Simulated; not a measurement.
**Collinear magnetic orders of 1 ML Fe on Cu(001), 3 substrate layers**

Wanted: the moments of 1 ML Fe on Cu(001), 3 substrate layers and the energy of each order that was tried.

Main program and level: unnamed code; r²SCAN; plane-wave spin-polarised DFT, collinear, PAW, relaxation of atoms; PAW set soft_1.

**1. Set-up**

The cell holds 4 atoms: 3 Cu and 1 Fe. Its edges and angles: a = 2.556 Å, b = 2.556 Å, c = 19.397 Å, α = 90.0°, β = 90.0°, γ = 90.0°. pseudomorphic film on a typed substrate lattice, hard-sphere layer spacings, unrelaxed, 14 A of vacuum. Vacuum lies along c.

**2. A first, coarse relaxation**

The atoms that the input leaves free are moved downhill until their forces fall under the threshold; the cell stays fixed.

input.yaml

```yaml
crystal:
  lattice:
    - [2.556191, 0.0, 0.0]
    - [0.0, 2.556191, 0.0]
    - [0.0, 0.0, 19.396817]
  atoms:
    - { symbol: Cu, position: [0.0, 0.0, 0.360884] }
    - { symbol: Cu, position: [0.5, 0.5, 0.454069] }
    - { symbol: Cu, position: [0.0, 0.0, 0.547255] }
    - { symbol: Fe, position: [0.5, 0.5, 0.639116], spin: 2.8 }
magnetization:
  spin_polarized: true
kpoints:
  mp_grid: { grid: [10, 10, 1] }
hamiltonian:
  xc: r2scan
  pseudopotentials: { kind: paw, paw: { folder: soft_1 } }
scf:
  occupations: { method: fermi_dirac, width: 0.1 }
  lower_state_search: "off"
relax:
  adjacent_minimum: "off"
  f_tol: 0.05
  max_steps: 40
```

Launch:

```sh
$ dft run input.yaml --threads 4 --pin off --max-ram 8192MiB --backend cpu --events-out ev --progress --plain --runs-dir out
```

Numbers of over 12 decimals in the logs are rounded to 6 here.

The program printed:

```text
Engine: dft, aarch64-unknown-linux-gnu
Pseudopotentials: kind: paw
Pseudopotential: Cu, paw, valence charge 19, recommended cutoff 500 eV (meta_gga), soft_1/Cu.paw
Pseudopotential: Fe, paw, valence charge 16, recommended cutoff 500 eV (meta_gga), soft_1/Fe.paw
Functional definition: r2SCAN
  parameter k0 = 0.174
  parameter k1 = 0.065
  parameter a1 = 4.9479
  exchange = r2scan_x(k0 = k0, k1 = k1, a1 = a1)
  correlation = r2scan_c
Crystal: 4 atoms, lattice volume = 126.741 Å³
Basis set: ecut = 500 eV, 3267 PW (Γ), exchange–correlation on 80×80×576 points (64 copies of the dense FFT grid, shifted against one another)
Bands: 46, of which v1, the nominal top of the filled ones, is band 37 counted from 1 (36 counted from 0)
Symmetry: 8 space group operations
Space group: P4mm (ITA 99), of the structure as read, at distance tolerance 5.0e-5 Å
Magnetic group: BNS 99.163 (UNI 823), of the structure as read, at distance tolerance 5.0e-5 Å
k-points: 21 of 100
Non-local potential: Cu, projectors of the file, l = 0: 3, l = 1: 2, l = 2: 3, l = 3: 1
Non-local potential: Fe, projectors of the file, l = 0: 3, l = 1: 2, l = 2: 3, l = 3: 1
PAW form: soft (Blöchl's): semilocal exchange-correlation on the pseudo side does not see the compensation charge
PAW frozen core: Cu, regenerated for the run's functional (the file was generated under x = pbe(κ = 0.804, μ = 0.219515), c = pbe(β = 0.066725))
PAW frozen core: Fe, regenerated for the run's functional (the file was generated under x = pbe(κ = 0.804, μ = 0.219515), c = pbe(β = 0.066725))
PAW one-centre angular grid: Cu, 590 points (default); XC on 160 Gauss nodes
PAW one-centre angular grid: Fe, 590 points (default); XC on 160 Gauss nodes
Initial density: superposition of atomic densities (neutral atoms: chi_scale 0, normalization atom)
Starting moments: Σ|m| = 2.8 μB on 1 of 4 sites
Initial wavefunctions: pseudopotential atomic-orbital guess
Functional: x = r2scan, c = r2scan; τ floored in thin density (d = 2e-4 eV/Å³)
SCF iter   1: F=-24019.097500 eV  HF=-24383.079000 eV  |F-HF|=3.64e2  |Δ(HF+E_count)|=         —  Δρ=2.13e-1 (↑1.29e-1 ↓2.13e-1)  dr2=3.74e2  dr2_τ=3.51e-1  dr2_m=6.01e0  M=0.487 μB ∫|m|=0.659 μB  β_m=0.30  ethr=3.10e-3  ⟨swp⟩=9.3  Hψ=8999  notcnv=0  defer=8
preconditioner: auto → LDOS  [metal: Δε(μ)=0.005 eV  Ē_g=7.709 eV  σ=0.100 eV  W_gap=0.01  n_scr=26 (ndim 8)  ℏωp=21.1 eV  f_vac=0.559  D(μ)=9.86/eV (n_scr^D=126)]
spin=Collinear: LDOS preconditioning applied to the charge; magnetization (m = ρ↑ − ρ↓) channel mixes plain (no charge-response kernel on spin).
SCF iter   2: F=-24222.171964 eV  HF=-24379.108168 eV  |F-HF|=1.57e2  |Δ(HF+E_count)|=    3.97e0  Δρ=1.19e-1 (↑7.16e-2 ↓1.19e-1)  dr2=1.61e2  dr2_τ=1.18e-1  dr2_m=9.86e-1  M=1.129 μB ∫|m|=1.247 μB  β_m=0.30  ethr=3.10e-3  ⟨swp⟩=3.0  Hψ=4184  notcnv=0  defer=86  κ⁻¹=1.0e0(r=1)
SCF iter   3: F=-24365.130791 eV  HF=-24377.514299 eV  |F-HF|=1.24e1  |Δ(HF+E_count)|=    1.59e0  Δρ=4.90e-2 (↑4.90e-2 ↓4.77e-2)  dr2=1.31e1  dr2_τ=4.30e-1  dr2_m=8.08e-1  M=2.404 μB ∫|m|=2.550 μB  β_m=1.00  ethr=3.10e-3  ⟨swp⟩=2.9  Hψ=3680  notcnv=0  defer=104  κ⁻¹=6.9e-2(r=2)
SCF iter   4: F=-24374.856942 eV  HF=-24376.822629 eV  |F-HF|=1.97e0  |Δ(HF+E_count)|=   6.92e-1  Δρ=1.87e-2 (↑1.87e-2 ↓1.67e-2)  dr2=2.90e0  dr2_τ=1.12e-1  dr2_m=1.87e-1  M=2.616 μB ∫|m|=2.886 μB  β_m=1.00  ethr=3.10e-3  ⟨swp⟩=2.1  Hψ=3452  notcnv=0  defer=93  κ⁻¹=9.4e-3(r=3)
SCF iter   5: F=-24377.454286 eV  HF=-24376.894436 eV  |F-HF|=5.60e-1  |Δ(HF+E_count)|=   7.18e-2  Δρ=1.31e-2 (↑9.32e-3 ↓1.31e-2)  dr2=2.16e-1  dr2_τ=3.91e-2  dr2_m=8.55e-2  M=2.788 μB ∫|m|=3.140 μB  β_m=1.20  ethr=3.10e-3  ⟨swp⟩=2.0  Hψ=2514  notcnv=0  defer=90
Mixer restart at iter 5: flushing history
[...]
SCF iter  11: F=-24377.678686 eV  HF=-24377.676160 eV  |F-HF|=2.53e-3  |Δ(HF+E_count)|=   1.73e-3  Δρ=4.61e-4 (↑3.24e-4 ↓4.61e-4)  dr2=7.00e-4  dr2_τ=5.62e-6  dr2_m=3.64e-5  M=2.946 μB ∫|m|=3.502 μB  β_m=1.20  ethr=1.68e-6  ⟨swp⟩=2.6  Hψ=3657  notcnv=0  defer=89  κ⁻¹=1.4e-3(r=6)
SCF iter  12: F=-24377.679176 eV  HF=-24377.678992 eV  |F-HF|=1.84e-4  |Δ(HF+E_count)|=   2.83e-3  Δρ=2.42e-4 (↑1.72e-4 ↓2.42e-4)  dr2=1.80e-4  dr2_τ=2.06e-6  dr2_m=6.61e-6  M=2.941 μB ∫|m|=3.493 μB  β_m=1.20  ethr=9.59e-7  ⟨swp⟩=2.0  Hψ=3438  notcnv=0  defer=89  κ⁻¹=2.2e-4(r=7)
SCF iter  13: F=-24377.679292 eV  HF=-24377.679157 eV  |F-HF|=1.35e-4  |Δ(HF+E_count)|=   1.65e-4  Δρ=9.90e-5 (↑9.28e-5 ↓9.90e-5)  dr2=3.07e-5  dr2_τ=3.86e-7  dr2_m=1.15e-6  M=2.939 μB ∫|m|=3.490 μB  β_m=1.20  ethr=2.47e-7  ⟨swp⟩=2.1  Hψ=3396  notcnv=0  defer=89  κ⁻¹=7.5e-5(r=8)
SCF iter  14: F=-24377.679311 eV  HF=-24377.679299 eV  |F-HF|=1.24e-5  |Δ(HF+E_count)|=   1.42e-4  Δρ=3.94e-5 (↑3.61e-5 ↓3.94e-5)  dr2=5.51e-6  dr2_τ=3.88e-8  dr2_m=1.25e-7  M=2.939 μB ∫|m|=3.491 μB  β_m=1.20  ethr=4.21e-8  ⟨swp⟩=4.6  Hψ=6047  notcnv=0  κ⁻¹=2.4e-5(r=8)
SCF iter  15: F=-24377.679312 eV  HF=-24377.679303 eV  |F-HF|=8.23e-6  |Δ(HF+E_count)|=   4.52e-6  Δρ=3.08e-5 (↑2.24e-5 ↓3.08e-5)  dr2=3.87e-6  dr2_τ=2.77e-8  dr2_m=2.24e-7  M=2.939 μB ∫|m|=3.491 μB  ethr=7.55e-9  ⟨swp⟩=2.0  Hψ=6158  notcnv=0
SCF 1 converged in 15 iterations: F = -24377.679312 eV  dr2 = 3.87e-6
[...]
relax step   1: F+E_penalty+E_count = -24377.67931171 eV  Δ(F+E_penalty+E_count) = +0.000e0 eV  max|allowed force component| = 3.741e-1 eV/Å  Δτ_max = 0.0000 Å  (15 SCF iters, dr2 threshold 6.25e-5 eV, accepted)
[...]
relax step   2: F+E_penalty+E_count = -24377.69380905 eV  Δ(F+E_penalty+E_count) = -1.450e-2 eV  max|allowed force component| = 2.395e-1 eV/Å  Δτ_max = 0.0285 Å  (7 SCF iters, dr2 threshold 8.75e-6 eV, accepted)
[...]
relax step   4: F+E_penalty+E_count = -24377.70269387 eV  Δ(F+E_penalty+E_count) = -1.444e-6 eV  max|allowed force component| = 1.918e-2 eV/Å  Δτ_max = 0.0000 Å  (6 SCF iters, accepted)
[...]
spin=Collinear: LDOS preconditioning applied to the charge; magnetization (m = ρ↑ − ρ↓) channel mixes plain (no charge-response kernel on spin).
[...]
SCF 5 converged in 2 iterations: F = -24377.702694 eV  dr2 = 3.94e-8
SCF converged after 2 iterations
Stability not checked: this state was not tested for a lower state beside it, because the mixer in use, unlike msr1, does not test its closes by its own steps (another_mixer; see scf.mixing.algorithm and scf.lower_state_search)
Magnetization: 2.9515 μB (37.9758 up, 35.0242 down)
Absolute magnetization: 3.5069 μB (∫|ρ↑−ρ↓|, with the PAW one-centre terms)
Spin contamination: 0.3399 ħ² per cell (⟨S²⟩ above its minimum at these occupations)
Per-site moments (μB) at R_I (Å): [(-0.00468652, 1.025686), (-0.012285, 1.025686), (0.022632, 1.048936), (3.103286, 1.0544287875)]
Free energy (F): -24377.702694 eV
Harris-Foulkes:  -24377.702694 eV  (|F-HF|=2.06e-8)
Internal energy: -24377.627071 eV  (E = F + TS)
E sigma→0 (E₀):  -24377.664882 eV
Entropy (-TS):   -0.075623 eV (-18.906 meV/atom)
Fermi energy:    3.380918 eV
--- Per-component energies (eV) ---
  E_band       = -2386.041238
  E_kinetic    = 1106.701679
  E_local      = -116218.128918  (includes V_loc(G=0)·N_el)
  E_nonlocal   = 2993.899817
  E_hartree    = 56422.548083
  E_xc         = -289.199022
  E_vxc        = -424.823165  (∫ρ·V_xc dr)
  E_paw        = -6895.887374  (= ΣΔE_a)
  E_vpaw       = -2717.544327  (= ΣTr[D̂ρ^β])
  E_aug_tail   = 0.000115  (compensation charges beyond the density's cutoff)
  E_vtau       = 28.779852  (kinetic-family band-sum trace: ∫τ·v_τ [+ j·A + Jᵃ·Aᵃ] dr)
  E_ewald      = 38503.631344
  E_core_change = -1.192794  (= ΣΔE_core)
  E_smearing   = -0.075623  (= −TS)
  E_closure    = 0.000000  (closes the sum)
  Σ components = -24377.702694   (vs F -24377.702694, Δ=0.00e0)
--- Forces (eV/Å), atoms counted from 1 ---
  atom   1  Cu    -0.00000000     0.00000000    -0.01444156
  atom   2  Cu     0.00000000     0.00000000     0.01916916
  atom   3  Cu     0.00000000     0.00000000    -0.00439347
  atom   4  Fe    -0.00000000     0.00000000    -0.00036806
  max |Σ_I F_I| component: 3.39e-5 eV/Å
--- Relaxed structure (4 steps of the walk, 4 accepted, 0 SCFs on fresh bases) ---
  F+E_penalty+E_count = -24377.70269387 eV   max|allowed force component| = 1.918e-2 eV/Å
  atoms:
    - { symbol: Cu, position: [0, 0.0, 0.364711] }
    - { symbol: Cu, position: [0.5, 0.5, 0.452743] }
    - { symbol: Cu, position: [0, 0.0, 0.544955] }
    - { symbol: Fe, position: [0.5, 0.5, 0.638915] }
```

The job ended after 57 s (4 threads of Arm Neoverse V1, shared host; peak memory 0.76 GiB).

The steps of the relaxation:

| step | energy less that of the first step (eV) | largest force component (eV/Å) |
| --- | --- | --- |
| 1 | 0.0000 | 0.3741 |
| 2 | -0.0145 | 0.2395 |
| 3 | -0.0234 | 0.0195 |
| 4 | -0.0234 | 0.0192 |

Forces are held to the 8 operations that the run works with; a distortion that breaks them can't arise in this run.

The atoms that moved most (Å):

| atom | dx | dy | dz | length |
| --- | --- | --- | --- | --- |
| Cu1 | 0.000 | 0.000 | 0.074 | 0.074 |
| Cu3 | 0.000 | 0.000 | -0.045 | 0.045 |
| Cu2 | 0.000 | 0.000 | -0.026 | 0.026 |

Final coordinates:

```xyz
4
Lattice="2.5562 0.0000 0.0000 0.0000 2.5562 0.0000 0.0000 0.0000 19.3968" Properties=species:S:1:pos:R:3
Cu    0.0000    0.0000    7.0742
Cu    1.2781    1.2781    8.7818
Cu    0.0000    0.0000   10.5704
Fe    1.2781    1.2781   12.3929
```

The relaxation ends 5.8 meV an atom lower, with a largest force component of 0.019 eV/Å.

**3. Relaxation**

The relaxation goes on from the geometry reached so far.

input.yaml, the sections that differ from step 2:

```yaml
crystal:
  lattice:
    - [2.556191, 0.0, 0.0]
    - [0.0, 2.556191, 0.0]
    - [0.0, 0.0, 19.396817]
  atoms:
    - { symbol: Cu, position: [0.0, 0.0, 0.36471103] }
    - { symbol: Cu, position: [0.5, 0.5, 0.45274286] }
    - { symbol: Cu, position: [0.0, 0.0, 0.54495488] }
    - { symbol: Fe, position: [0.5, 0.5, 0.63891523], spin: 2.8 }
kpoints:
  mp_grid: { grid: [14, 14, 1] }
relax:
  adjacent_minimum: "off"
  f_tol: 0.01
  max_steps: 60
# magnetization, hamiltonian, scf: as in step 2
```

The program printed:

```text
[...]
Crystal: 4 atoms, lattice volume = 126.741 Å³
Basis set: ecut = 500 eV, 3267 PW (Γ), exchange–correlation on 80×80×576 points (64 copies of the dense FFT grid, shifted against one another)
Bands: 46, of which v1, the nominal top of the filled ones, is band 37 counted from 1 (36 counted from 0)
Symmetry: 8 space group operations
[...]
k-points: 36 of 196
[...]
Starting moments: Σ|m| = 2.8 μB on 1 of 4 sites
[...]
SCF iter   1: F=-24031.268792 eV  HF=-24382.970651 eV  |F-HF|=3.52e2  |Δ(HF+E_count)|=         —  Δρ=2.12e-1 (↑1.29e-1 ↓2.12e-1)  dr2=3.61e2  dr2_τ=3.42e-1  dr2_m=5.89e0  M=0.508 μB ∫|m|=0.677 μB  β_m=0.30  ethr=3.10e-3  ⟨swp⟩=9.1  Hψ=15332  notcnv=0  defer=25
[...]
SCF iter  16: F=-24377.706152 eV  HF=-24377.706151 eV  |F-HF|=1.55e-6  |Δ(HF+E_count)|=   1.01e-5  Δρ=1.57e-5 (↑1.40e-5 ↓1.57e-5)  dr2=1.12e-6  dr2_τ=9.92e-9  dr2_m=1.80e-8  M=2.944 μB ∫|m|=3.500 μB  ethr=3.42e-9  ⟨swp⟩=3.0  Hψ=12822  notcnv=0
SCF 1 converged in 16 iterations: F = -24377.706152 eV  dr2 = 1.12e-6
[...]
relax step   1: F+E_penalty+E_count = -24377.70615223 eV  Δ(F+E_penalty+E_count) = +0.000e0 eV  max|allowed force component| = 2.783e-2 eV/Å  Δτ_max = 0.0000 Å  (16 SCF iters, dr2 threshold 2.50e-6 eV, accepted)
[...]
relax step   2: F+E_penalty+E_count = -24377.70618107 eV  Δ(F+E_penalty+E_count) = -2.885e-5 eV  max|allowed force component| = 1.913e-2 eV/Å  Δτ_max = 0.0008 Å  (5 SCF iters, accepted)
[...]
relax step   3: F+E_penalty+E_count = -24377.70620348 eV  Δ(F+E_penalty+E_count) = -2.241e-5 eV  max|allowed force component| = 1.629e-3 eV/Å  Δτ_max = 0.0018 Å  (6 SCF iters, accepted)
[...]
SCF 4 converged in 2 iterations: F = -24377.706204 eV  dr2 = 2.91e-8
SCF converged after 2 iterations
[...]
Magnetization: 2.9446 μB (37.9723 up, 35.0277 down)
Absolute magnetization: 3.5050 μB (∫|ρ↑−ρ↓|, with the PAW one-centre terms)
[...]
Per-site moments (μB) at R_I (Å): [(-0.00652531, 1.026764), (-0.015090, 1.026764), (0.022218, 1.047867), (3.102467, 1.0544287875)]
Free energy (F): -24377.706204 eV
[...]
Internal energy: -24377.630788 eV  (E = F + TS)
E sigma→0 (E₀):  -24377.668496 eV
Entropy (-TS):   -0.075415 eV (-18.854 meV/atom)
Fermi energy:    3.383689 eV
[...]
--- Forces (eV/Å), atoms counted from 1 ---
  atom   1  Cu    -0.00000000     0.00000000     0.00062213
  atom   2  Cu     0.00000000     0.00000000    -0.00162098
  atom   3  Cu     0.00000000     0.00000000     0.00111411
  atom   4  Fe     0.00000000     0.00000000    -0.00011129
  max |Σ_I F_I| component: 3.97e-6 eV/Å
--- Relaxed structure (3 steps of the walk, 3 accepted, 0 SCFs on fresh bases) ---
  F+E_penalty+E_count = -24377.70620348 eV   max|allowed force component| = 1.629e-3 eV/Å
  atoms:
    - { symbol: Cu, position: [0, 0.0, 0.364649] }
    - { symbol: Cu, position: [0.5, 0.5, 0.452877] }
    - { symbol: Cu, position: [0, 0.0, 0.544898] }
    - { symbol: Fe, position: [0.5, 0.5, 0.638900] }
```

The job ended after 73 s (4 threads; peak memory 0.87 GiB; 4.8 min of CPU time).

No atom moved by 0.005 Å in the relaxation.

**4. Start 1: ferro +**

The first start has every moment pointing the same way.

input.yaml, the sections that differ from step 3:

```yaml
crystal:
  lattice:
    - [2.556191, 0.0, 0.0]
    - [0.0, 2.556191, 0.0]
    - [0.0, 0.0, 19.396817]
  atoms:
    - { symbol: Cu, position: [0.0, 0.0, 0.3646487] }
    - { symbol: Cu, position: [0.5, 0.5, 0.45287663] }
    - { symbol: Cu, position: [0.0, 0.0, 0.5448985] }
    - { symbol: Fe, position: [0.5, 0.5, 0.63890017], spin: 2.8 }
checkpoint:
  write: ground.run
  compress: false
  write_wavefunctions: false
  write_every: 100000
# magnetization, kpoints, hamiltonian, scf: as in step 3
# relax: removed
```

The program printed:

```text
[...]
Crystal: 4 atoms, lattice volume = 126.741 Å³
Basis set: ecut = 500 eV, 3267 PW (Γ), exchange–correlation on 80×80×576 points (64 copies of the dense FFT grid, shifted against one another)
Bands: 46, of which v1, the nominal top of the filled ones, is band 37 counted from 1 (36 counted from 0)
Symmetry: 8 space group operations
[...]
k-points: 36 of 196
[...]
Starting moments: Σ|m| = 2.8 μB on 1 of 4 sites
[...]
SCF iter   1: F=-24031.086963 eV  HF=-24382.969732 eV  |F-HF|=3.52e2  |Δ(HF+E_count)|=         —  Δρ=2.12e-1 (↑1.29e-1 ↓2.12e-1)  dr2=3.61e2  dr2_τ=3.42e-1  dr2_m=5.89e0  M=0.508 μB ∫|m|=0.677 μB  β_m=0.30  ethr=3.10e-3  ⟨swp⟩=9.1  Hψ=15314  notcnv=0  defer=25
[...]
SCF iter  19: F=-24377.706204 eV  HF=-24377.706203 eV  |F-HF|=3.92e-8  |Δ(HF+E_count)|=   3.14e-7  Δρ=1.50e-6 (↑1.23e-6 ↓1.50e-6)  dr2=9.99e-9  dr2_τ=6.84e-11  dr2_m=1.93e-10  M=2.945 μB ∫|m|=3.500 μB  ethr=7.29e-11  ⟨swp⟩=3.1  Hψ=8344  notcnv=0
SCF 1 converged in 19 iterations: F = -24377.706204 eV  dr2 = 9.99e-9
[...]
this state was not tested for a lower state beside it, because the mixer in use, unlike msr1, does not test its closes by its own steps (another_mixer; see scf.mixing.algorithm and scf.lower_state_search)
SCF converged after 19 iterations
Magnetization: 2.9446 μB (37.9723 up, 35.0277 down)
Absolute magnetization: 3.5050 μB (∫|ρ↑−ρ↓|, with the PAW one-centre terms)
[...]
Per-site moments (μB) at R_I (Å): [(-0.0065257, 1.026764), (-0.015090, 1.026764), (0.022225, 1.047867), (3.102460, 1.0544287875)]
Free energy (F): -24377.706204 eV
[...]
Internal energy: -24377.630789 eV  (E = F + TS)
E sigma→0 (E₀):  -24377.668496 eV
Entropy (-TS):   -0.075414 eV (-18.854 meV/atom)
Fermi energy:    3.383634 eV
[...]
```

Elapsed: 41 s, on 4 threads; peak memory 0.84 GiB; 2.7 min of CPU time.

The column dr2 measures how far the density is from self-consistency, as an energy; F and HF (Harris–Foulkes) agree once it is small.

Site moment by atom:

| atom | site moment (μB) |
| --- | --- |
| Cu1 | -0.01 |
| Cu2 | -0.02 |
| Cu3 | 0.02 |
| Fe4 | 3.10 |

The run ends ferromagnetic, with moments up to 3.10 μB.

(Continued in part 2 of 2.)

[Logs and program files are shortened in this print: banners, set-up blocks, solver, clock and traceback lines can be left out without a mark of their own.]

[Logs are printed without paths, hosts, clocks, repeated set-up lines and the standing remarks that a program may print on its own settings, such as how far it seeks lower states.]

[Hosts, paths, dates, database ids (printed as entryN), source tags and the programs' standing remarks are cut or masked in the printed files.]

[Where a cell is said to come from a database of computed structures, the database is the Materials Project.]
